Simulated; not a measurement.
Records of electronic-structure calculations.

```xyz
2
Lattice="3.271 0.000 0.000 0.000 3.271 0.000 0.000 0.000 3.271" Properties=species:S:1:pos:R:3 pbc="T T T" subject="InF (model cell, started as CsCl type): from the cell to its phonons" method="DFT PBEsol, scalar-relativistic, plane waves, PAW" program="unnamed code" settings_of_one_run="cutoff 420 eV, 16×16×16 k-mesh, 4×4×4 q-mesh, Methfessel-Paxton occupations, smearing width 0.2 eV" cost="5 runs, 6.2 min in all on 4 threads of Arm Neoverse V2, shared host (the runs of this entry)" notes="The structure was built from a prototype and need not be the compound’s stable phase. The program’s warnings: eigensolver not converged and vibrations at or below zero. With no gap, or one that is small against the smearing, the frequencies hang on the k mesh and the smearing, most of all near Kohn anomalies. A phonon run warned that its eigensolver left some bands unconverged in a pass. The starting cell was built on a prototype and not taken from a measurement, so the phase need not exist. These are harmonic frequencies at zero temperature: anharmonic shifts, linewidths and thermal expansion are left out." space_group_after_relaxation_within_0p01_a="Pm-3m" volume_per_atom="17.5 Å³" electronic_character="no gap on this mesh" highest_optical_mode_at_the_zone_centre_no_lo_to_term="-115 cm⁻¹" lowest_optical_zone_centre_mode="-115 cm⁻¹" lowest_mode_on_the_q_mesh_acoustic_modes_at_gamma_apart="-115 cm⁻¹" highest_frequency_on_the_path_or_at_a_solved_wavevector="233 cm⁻¹" imaginary_modes_on_the_4x4x4_q_mesh="yes"
In    0.000    0.000    0.000
F     1.636    1.636    1.636
```

[Logs are printed without paths, hosts, clocks, repeated set-up lines and the standing remarks that a program may print on its own settings, such as how far it seeks lower states.]

[Hosts, paths, dates, database ids (printed as entryN), source tags and the programs' standing remarks are cut or masked in the printed files.]
